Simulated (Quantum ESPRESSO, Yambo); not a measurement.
# ZrS2 (1T monolayer): G0W0 with Yambo, start to end, part 2 of 2

Aim: the G0W0 gap of ZrS2 (1T monolayer) on PBE with spin-orbit coupling, step by step.

Quantum ESPRESSO 7.5 and Yambo 5.3.0; PBE and many-body steps on it, plane waves. Known limits of the many-body steps: not at the basis limit.

So far. Step 3 (Bands along the symmetry lines): The gap is 1.153 eV, −0.022 eV from the run before at this level. Step 4 (Empty states on the mesh, 6×6×1 mesh, 320 bands): On this mesh the gap is 1.153 eV.

## 5. Conversion and set-up

This step: Yambo 5.3.0; conversion and set-up on PBE with spin-orbit coupling, plane waves, norm-conserving pseudopotentials.

The states are converted to the many-body program's format and the q mesh is built.

Launch:

```sh
$ (cd o/x.save; p2y > p2y.log; mv SAVE ../..); yambo > setup.log
```

The log of the run:

```text
 Yambo, version 5.3.0

 [02] CORE Variables Setup
 =========================

  [02.01] Unit cells
  ==================

  Cell kind             :  HCP
  Atoms in the cell     :  Zr  S
  number of Zr atoms    :  1
  number of S  atoms    :  2

  List of atomic masses
  Mass of Zr    :  91.22400
  Mass of S     :  32.06000

  List of atomic coordinates    : [cc]
  Zr1       :   0.00000   0.00000  15.11781  order 1
  S1       : -0.15927E-09   4.0212       17.855      order 2
  S2       :   3.48246   2.01060  12.38053  order 3

  Alat factors          :   6.96493   6.03180  30.23562 [a.u.]
  Direct lattice volume :   1270.23    [a.u.]
  Direct lattice vectors:  A[ 1 ]  A[ 2 ]  A[ 3 ]
   A[ 1 ]:   1.0000     -0.62659E-10   0.0000      [iru]
    6.9649     -0.37795E-09   0.0000      [cc]
   A[ 2 ]: -0.500000  1.000000  0.000000  [iru]
  -3.482463  6.031803  0.000000  [cc]
   A[ 3 ]:  0.000000  0.000000  1.000000  [iru]
    0.00000   0.00000  30.23562  [cc]

  Recip. lattice volume :  0.195280 [a.u.]
  Recip. lattice vectors:  B[ 1 ]  B[ 2 ]  B[ 3 ]
   B[ 1 ]:  1.000000  0.500000  0.000000  [iku]
   0.902118  0.520838 -0.000000  [cc]
   B[ 2 ]:  0.62659E-10   1.0000       0.0000      [iku]
   0.56526E-10   1.0417      -0.0000      [cc]
   B[ 3 ]:  0.000000  0.000000  1.000000  [iku]
  -0.000000 -0.000000  0.207807  [cc]

  [02.02] Symmetries
  ==================

  Inversion symmetry    : yes
  Spatial inversion     : yes
  Inversion index       :   7
  K-space Time-reversal : no
  Magnetic symmetries   : no
  Group table correct   : yes
  Symmetries units      :  [cc]

   [S  1]:   1.0000      0.61381E-26   0.0000      0.15567E-15   1.0000       0.0000       0.0000       0.0000       1.0000
   [S  2]:   1.0000     -0.10853E-09   0.0000     -0.93988E-10  -1.0000       0.0000       0.0000       0.0000      -1.0000
   [S  3]: -0.500000  0.866025  0.000000 -0.866025 -0.500000  0.000000  0.000000  0.000000  1.000000
[...]
[S 11]:  0.500000  0.866025  0.000000  0.866025 -0.500000  0.000000  0.000000  0.000000  1.000000
   [S 12]:  0.500000 -0.866025  0.000000 -0.866025 -0.500000  0.000000  0.000000  0.000000  1.000000

  [02.03] Reciprocal space
  ========================

  nG shells         :   3622
  nG charge         :   75723
  nG WFs            :  11819
  nC WFs            :   9571
  G-vecs. in first 80 shells:  [ Number ]
     1    3    5    7    9   11   17   29   41
    53   55   67   69   81   93   95  107  113
   125  137  139  151  163  175  177  189  195
[...]
787   799   801   825   837   849   861   873
  ...
  Shell energy in first 80 shells:  [ mHa ]
[...]
4232.02      4240.26      4329.37      4337.61      4575.12      4736.88      4774.57      4782.81      4855.82
    4858.19      4882.90      4904.49      4969.27      5077.23      5179.70      5228.37      5276.67      5279.42
[...]
K/Q-points units:
  rlu = crystal or reduced units; cc = cartesian coordinates; iku = interal k-units

  K [1]          [rlu]:  0.000000  0.000000  0.000000
         WF components:   9571
  K [2]          [rlu]: -0.10008E-26  0.16667       0.0000
         WF components:   9527
  K [3]          [rlu]: -0.84639E-26  0.33333       0.0000
         WF components:   9476
  K [4]          [rlu]:  0.45100E-26 -0.50000       0.0000
         WF components:   9422
  K [5]          [rlu]:  0.166667  0.166667  0.000000
         WF components:   9491
  K [6]          [rlu]:  0.166667  0.333333  0.000000
         WF components:   9454
  K [7]          [rlu]:  0.333333  0.333333  0.000000
         WF components:   9498

  [02.05] Energies & Occupations
  ==============================

  [X] === General ===
  [X] Electronic Temperature                        :  0.000000  0.000000 [eV K]
  [X] Bosonic    Temperature                        :  0.000000  0.000000 [eV K]
  [X] Finite Temperature mode                       : no
  [X] El. density                                   :  0.12750E+24 [cm-3]
  [X] Fermi Level                                   : -1.557894 [eV]

  [X] === Gaps and Widths ===
  [X] Conduction Band Min                           :  1.153350 [eV]
  [X] Valence Band Max                              :  0.000000 [eV]
  [X] Filled Bands                                  :  24
  [X] Empty Bands                                   :    25   320
  [X] Direct Gap                                    :  1.643407 [eV]
  [X] Direct Gap localized at k                     :  1
  [X] Indirect Gap                                  :  1.153350 [eV]
  [X] Indirect Gap between kpts                     :   1   4
  [X] Last valence band width                       :  1.554457 [eV]
  [X] 1st conduction band width                     :  1.187776 [eV]

  E @ K [1]:  [eV]
  -48.91942 -48.91942 -28.09397 -28.09397 -26.37611 -26.37611 -26.27315 -26.27315
[...]
occ @ K [1]
[...]
E @ K [2]:  [eV]
[...]
occ @ K [2]
[...]
E @ K [3]:  [eV]
[...]
occ @ K [3]
[...]
E @ K [4]:  [eV]
[...]
occ @ K [4]
[...]
E @ K [5]:  [eV]
[...]
occ @ K [5]
[...]
E @ K [6]:  [eV]
[...]
occ @ K [6]
[...]
E @ K [7]:  [eV]
[...]
occ @ K [7]
[...]
0.000000  0.000000  0.000000  0.000000  0.000000  0.000000  0.000000  0.000000
   0.000000  0.000000  0.000000  0.000000  0.000000  0.000000  0.000000  0.000000

 [03] Transferred momenta grid and indexing
 ==========================================

 IBZ Q-points                                      :   7
 BZ  Q-points                                      :   36

 K/Q-points units:
 rlu = crystal or reduced units; cc = cartesian coordinates; iku = interal k-units

 Q [1]          [rlu]:  0.000000  0.000000  0.000000
 Q [2]          [rlu]:  0.29960E-16  0.16667       0.0000
 Q [3]          [rlu]:  0.59919E-16  0.33333       0.0000
 Q [4]          [rlu]: -0.89879E-16 -0.50000       0.0000
 Q [5]          [rlu]:  0.166667  0.166667  0.000000
 Q [6]          [rlu]:  0.166667  0.333333  0.000000
 Q [7]          [rlu]:  0.333333  0.333333  0.000000

  [03.01] X indexes
  =================

   [03.01.01] Sigma indexes
   ========================

 [06] Game Over & Game summary
```

## 6. Screening and self-energy, 6×6×1 mesh, 320 bands, screening to 142.9 eV

Now the one-shot GW correction: screening in the RPA, then the self-energy of the levels asked for.

This step: G0W0 on PBE with spin-orbit coupling, plane waves, norm-conserving pseudopotentials.

gw3.in

```
HF_and_locXC
gw0
dyson
ppa
em1d
rim_cut
rim_w
RandQpts= 3000000
RandGvec= 100 RL
CUTGeo= "slab z"
RandGvecW= 9 RL
EXXRLvcs= 58 Ry
VXCRLvcs= 232 Ry
Chimod= "HARTREE"
% BndsRnXp
 1 | 320 |
%
NGsBlkXp= 10.5 Ry
% LongDrXp
 1 | 1 | 0 |
%
% GbndRnge
 1 | 320 |
%
DysSolver= "n"
ExtendOut
PPAPntXp= 27.21138 eV
% QPkrange
 1 | 1 | 21 | 28 |
 4 | 4 | 21 | 28 |
%
```

Launch:

```sh
$ OMP_NUM_THREADS=1 mpirun -n 8 yambo -F gw3.in -J gw3 -C gw3 > gw3.log
```

The log of the run:

```text
 Yambo, version 5.3.0

 [02] CORE Variables Setup
 =========================

  [... cell, symmetries and grids as in the set-up ...]

  [02.05] Energies & Occupations
  ==============================

  [X] === General ===
  [X] Electronic Temperature                        :  0.000000  0.000000 [eV K]
  [X] Bosonic    Temperature                        :  0.000000  0.000000 [eV K]
  [X] Finite Temperature mode                       : no
  [X] El. density                                   :  0.12750E+24 [cm-3]
  [X] Fermi Level                                   : -1.557894 [eV]

  [X] === Gaps and Widths ===
  [X] Conduction Band Min                           :  1.153350 [eV]
  [X] Valence Band Max                              :  0.000000 [eV]
  [X] Filled Bands                                  :  24
  [X] Empty Bands                                   :    25   320
  [X] Direct Gap                                    :  1.643407 [eV]
  [X] Direct Gap localized at k                     :  1
  [X] Indirect Gap                                  :  1.153350 [eV]
  [X] Indirect Gap between kpts                     :   1   4
  [X] Last valence band width                       :  1.554457 [eV]
  [X] 1st conduction band width                     :  1.187776 [eV]

 [03] Transferred momenta grid and indexing
 ==========================================

 IBZ Q-points                                      :   7
 BZ  Q-points                                      :   36

 K/Q-points units:
 rlu = crystal or reduced units; cc = cartesian coordinates; iku = interal k-units

 Q [1]          [rlu]:  0.000000  0.000000  0.000000
 Q [2]          [rlu]:  0.29960E-16  0.16667       0.0000
 Q [3]          [rlu]:  0.59919E-16  0.33333       0.0000
 Q [4]          [rlu]: -0.89879E-16 -0.50000       0.0000
 Q [5]          [rlu]:  0.166667  0.166667  0.000000
 Q [6]          [rlu]:  0.166667  0.333333  0.000000
 Q [7]          [rlu]:  0.333333  0.333333  0.000000

 [04] Coloumb potential Random Integration (RIM)
 ===============================================

 Performing RIM of v_slab

  [04.01] RIM initialization
  ==========================

  * Diagonal components only detected *

  8 x (sBL volume)        :  0.043395 [a.u.]
  sBZ random points       :  3000000
  Points outside the sBZ  :  24000829
  RL volume               :  0.195280 [a.u.]
  Integrated volume       :  0.195273 [a.u.]

  [04.02] RIM integrals
  =====================

  Gamma point sphere radius             :  0.040765 [a.u.]
  Points outside the sphere             :  2398884
  [Int_sBZ(q=0) 1/q^2]*(Vol_sBZ)^(-1/3) =:  7.554583
                                 should be <:  7.795600

  Summary of Coulomb integrals for non-metallic bands |Q|[au] RIM/Bare

  Q [1] 0.100000E-4 0.969083 * Q [2] 0.173613 1.030105
  Q [5] 0.300706 1.033098 * Q [3] 0.347225 1.028625
  Q [6] 0.459336 1.018968 * Q [4] 0.520838 1.015230
  Q [7] 0.601412 1.011521
  Non-periodic chartesian directions : none
  Optical renormalization            :  30.23562 [au]
  Polarizability dimension           : length

 [05] Coloumb potential CutOffslab
 =================================

 Cut directionsZ
 Slab Cutoff:Z
 Symmetry test passed : yes

 [06] Dipoles
 ============

  [06.01] Setup: observables and procedures
  =========================================

  [WARNING] [x,Vnl] slows the Dipoles computation. To neglect it rename the ns.kb_pp file

 [07] Dynamic Dielectric Matrix (PPA)
 ====================================

 [SLK-Inversion]  Pools        :  2
 [SLK-Inversion]  BLACS grid   :  2  2

 [WR./gw3//ndb.pp]---------------------------------------------------------------
  Brillouin Zone Q/K grids (IBZ/BZ)                :    7   36    7   36
  RL vectors                                       :  11833 [WF]
  Coulomb cutoff potential                         : slab z
  Electronic Temperature                           :  0.000000 [K]
  Bosonic    Temperature                           :  0.000000 [K]
  PPA    diel. fun.  energies                      : Perdew, Burke & Ernzerhof(X)+Perdew, Burke & Ernzerhof(C)
  wavefunctions                                    : Perdew, Burke & Ernzerhof(X)+Perdew, Burke & Ernzerhof(C)
  Global Gauge                                     : length
  X matrix size                                    :   715
  X band range                                     :     1   320
  X e/h energy range                               : -1.000000 -1.000000 [eV]
  X Time ordering                                  : R
  X Hxc Kernel                                     : HARTREE
  X Drude frequency                                :  0.000000  0.000000
  X poles                                          :  100.0000 [o/o]
  RL vectors in the sum                            :  11833
  [r,Vnl] included                                 : yes
  Field direction                                  :  0.707107E-5  0.707107E-5   0.00000
  BZ energy Double Grid                            : no
  BZ energy DbGd points                            : 0
  BZ Q point size factor                           : -1.000000
  X Optical Averaged directions                    : none

 [08] Local Exchange-Correlation + Non-Local Fock
 ================================================

 [VXC] Plane waves :   75723
 [EXS] Plane waves :   9583

 QP @ state[ 1 ] K range:  1  1
 QP @ state[ 1 ] b range:  21  28
 QP @ state[ 2 ] K range:   4   4
 QP @ state[ 2 ] b range:  21  28

 [xc] Functional : Perdew, Burke & Ernzerhof(X)+Perdew, Burke & Ernzerhof(C)
 [xc] LIBXC used to calculate xc functional
  PP Number of Atomic Species                      :  2
  NLCC RL compoments                               :   75723
  PP Number of Atomic Species                      :  2
  NLCC RL compoments                               :   75723

 [xc] E_xc :  -10.43601 [Ha]
      E_xc :  -20.87203 [Ry]

  Local XC kind (lXC) : Perdew, Burke & Ernzerhof(X)+Perdew, Burke & Ernzerhof(C)
  Non-Local XC kind (nlXC) : Hartree-Fock

  Corrections @ K [1] :  [eV]
 <21|nlXC|21> = -15.92236  0.27081E-17 <21|lXC|21> = -13.53246 -0.172510E-7
 <22|nlXC|22> = -15.92236  0.32034E-17 <22|lXC|22> = -13.53246  0.175572E-7
 <23|nlXC|23> = -15.85630  0.27120E-17 <23|lXC|23> = -13.53411 -0.357929E-6
 <24|nlXC|24> = -15.85630  0.10876E-17 <24|lXC|24> = -13.53411  0.357926E-6
 <25|nlXC|25> = -8.606353 -0.31537E-18 <25|lXC|25> = -13.98010  0.101753E-6
 <26|nlXC|26> = -8.606353 -0.22018E-18 <26|lXC|26> = -13.98010 -0.932498E-7
 <27|nlXC|27> = -8.584374 -0.11801E-17 <27|lXC|27> = -13.98565 -0.215770E-5
 <28|nlXC|28> = -8.584374  0.16662E-18 <28|lXC|28> = -13.98565  0.215771E-5

  Corrections @ K [4] :  [eV]
 <21|nlXC|21> = -15.74440 -0.89067E-17 <21|lXC|21> = -12.64553  0.183799E-6
 <22|nlXC|22> = -15.74440  0.11365E-17 <22|lXC|22> = -12.64553 -0.159149E-6
 <23|nlXC|23> = -16.04869  0.43249E-17 <23|lXC|23> = -13.14201  0.346999E-6
 <24|nlXC|24> = -16.04869 -0.30521E-17 <24|lXC|24> = -13.14201 -0.344535E-6
 <25|nlXC|25> = -8.417855 -0.16942E-17 <25|lXC|25> = -12.97606  0.539910E-6
 <26|nlXC|26> = -8.417854 -0.19217E-17 <26|lXC|26> = -12.97606  0.501845E-6
 <27|nlXC|27> = -8.697972  0.11107E-17 <27|lXC|27> = -15.31690  0.127296E-6
 <28|nlXC|28> = -8.697973 -0.41295E-18 <28|lXC|28> = -15.31690 -0.833570E-7

 [09] Dyson equation: Newton solver
 ==================================

  [09.01] RIM-W interpolation
  ===========================

  [WARNING] RIM-W works only for 2D semiconductors with slab cutoff
  Found compatible q grid: 2D
  q_min[ 1 ]:  0.16667      0.12822E-11   0.0000     [rlu]
   0.166667  0.083333  0.000000 [iku]
  q_min[ 2 ]:  0.29960E-16  0.16667       0.0000     [rlu]
   0.10443E-10  0.16667       0.0000     [iku]
  G-vectors :   9
  G-vectors loaded:   63
  Number of interpolated frequencies:  2

  Evaluating coefficients q = 0
  Evaluating coefficients q = 0

  [09.02] RIM-W integrals
  =======================

  8 x (sBL volume)        :  0.043395 [a.u.]
  sBZ random points       :  3000000
  Points outside the sBZ  :  24000829
  RL volume               :  0.195280 [a.u.]
  Integrated volume       :  0.195273 [a.u.]

  [09.03] RIM integrals
  =====================

  Comparison between head Wc = W - v averages: < Wc > [au] RIM-W/RIM

   < -Wc [Q = 1] > 0.331439E-1 0.419701E-4 * < -Wc [Q = 2] > 0.004785 0.004601
   < -Wc [Q = 3] > 0.863717E-3 0.846591E-3 * < -Wc [Q = 4] > 0.296224E-3 0.293213E-3
   < -Wc [Q = 5] > 0.001255 0.001225 * < -Wc [Q = 6] > 0.415577E-3 0.410763E-3
   < -Wc [Q = 7] > 0.200225E-3 0.198815E-3

  Comparison between head Wc = W - v averages: < Wc > [au] RIM-W/RIM

   < -Wc [G = 1,G`=0] > 0.331439E-1 0.419701E-4 * < -Wc [G = 2,G`=0] >-0.002141 0.000000
   < -Wc [G = 3,G`=0] >-0.002141 0.000000 * < -Wc [G = 4,G`=0] > 0.496337E-4  0.00000
   < -Wc [G = 5,G`=0] > 0.496525E-4  0.00000 * < -Wc [G = 6,G`=0] > 0.116464E-3  0.00000
   < -Wc [G = 7,G`=0] > 0.116431E-3  0.00000 * < -Wc [G = 8,G`=0] >-0.329506E-4  0.00000
   < -Wc [G = 9,G`=0] >-0.329451E-4  0.00000

 [10] G0W0 (W PPA)
 =================

 [  GW  ] Bands range     :     1   320
 [GW/PPA] G damping       :  0.100000 [eV]

 QP @ state[ 1 ] K range:  1  1
 QP @ state[ 1 ] b range:  21  28
 QP @ state[ 2 ] K range:   4   4
 QP @ state[ 2 ] b range:  21  28

  Sc/G bands                                       :     1   320
  Sc/G damping                                     :  0.100000 ev
  Sc bands terminator                              : no
  Sx RL components                                 :   9583

  QP @ state[ 1 ] K range                          :  1  1
  QP @ state[ 1 ] b range                          :  21  28
  QP @ state[ 2 ] K range                          :   4   4
  QP @ state[ 2 ] b range                          :  21  28
  GF energies kind                                 : Perdew, Burke & Ernzerhof(X)+Perdew, Burke & Ernzerhof(C)
  GF WF`s kind                                     : Perdew, Burke & Ernzerhof(X)+Perdew, Burke & Ernzerhof(C)
  Xs energies kind                                 : Perdew, Burke & Ernzerhof(X)+Perdew, Burke & Ernzerhof(C)
  Xs WF`s kind                                     : Perdew, Burke & Ernzerhof(X)+Perdew, Burke & Ernzerhof(C)

 [14] Game Over & Game summary
```

This step gave:

- G0W0 gap on the points computed: 2.639 eV
- starting gap on the mesh: 1.153 eV
- k of the valence top: 0, 0, 0
- k of the conduction bottom: 0, -0.5, 0
- least direct G0W0 gap on the computed points: 3.321 eV
- Z at the valence top: 0.7445
- Z at the conduction bottom: 0.7559

The gap on the mesh goes from 1.15 eV to 2.64 eV, a correction of +1.49 eV. The start differs from the 1.18 eV found before because the two sample other k points.

Limits: finite bands, cutoff and mesh. v1 is the top filled band, c1 the lowest empty one. The levels before and after the correction (eV, zero at the valence-band top of each column):

```csv
,conduction bottom,valence top
Kohn-Sham,1.15,0.00
G0W0,2.64,0.00
```

```csv
,level,energy (eV)
Kohn-Sham,Γ v3,-0.082
Kohn-Sham,Γ v2-v1,0.000
Kohn-Sham,Γ c1-c2,1.643
Kohn-Sham,Γ c3,1.648
Kohn-Sham,(0 -0.5 0) v3,-1.165
Kohn-Sham,(0 -0.5 0) v2-v1,-0.956
Kohn-Sham,(0 -0.5 0) c1-c2,1.153
Kohn-Sham,(0 -0.5 0) c3,3.312
G0W0,Γ v3,-0.088
G0W0,Γ v2-v1,0.000
G0W0,Γ c1-c2,3.321
G0W0,Γ c3,3.327
G0W0,(0 -0.5 0) v3,-1.306
G0W0,(0 -0.5 0) v2-v1,-1.050
G0W0,(0 -0.5 0) c1-c2,2.639
G0W0,(0 -0.5 0) c3,5.219
```

## 7. Where the time went

Times are wall times on the hardware named with each run, good to a factor of about two.

```csv
step,time,memory (GiB)
ground state,36 s,1.6
bands along the symmetry lines,25 s,1.2
empty states on the mesh,2.1 min,2.6
```

## 8. Summary of results

```yaml
pbe_gap: 1.15 eV, indirect
g0w0_gap_on_the_mesh: 2.64 eV
gw_settings: 6×6×1 mesh, 320 bands, screening to 142.9 eV, Godby-Needs plasmon pole
known_limits: not at the basis limit
```

G0W0 moves the gap on the mesh from 1.15 eV to 2.64 eV (+1.49 eV), with Z of 0.74 and 0.76 at the edges. Only 2 of the mesh's irreducible points were corrected, so a valley elsewhere could overtake. The dearest step here is «screening and self-energy». Bands and cutoff are finite, so the gap is not at the basis limit. The miss can reach some tenths of an eV and take either sign; the mesh is an error of its own. In the G0W0 run levels were corrected at 2 k points alone, so a gap called «on the mesh» is the least over those, and an edge elsewhere would be missed.

[Paths, hosts, dates, memory and timing lines, banners, echoed tables and standing remarks are left out of the program output.]

[Logs are printed without paths, hosts, clocks, repeated set-up lines and the standing remarks that a program may print on its own settings, such as how far it seeks lower states.]

[Runs of the session that timed out or met a known fault of the program may be left out.]

[Hosts, paths, dates, database ids (printed as entryN), source tags and the programs' standing remarks are cut or masked in the printed files.]
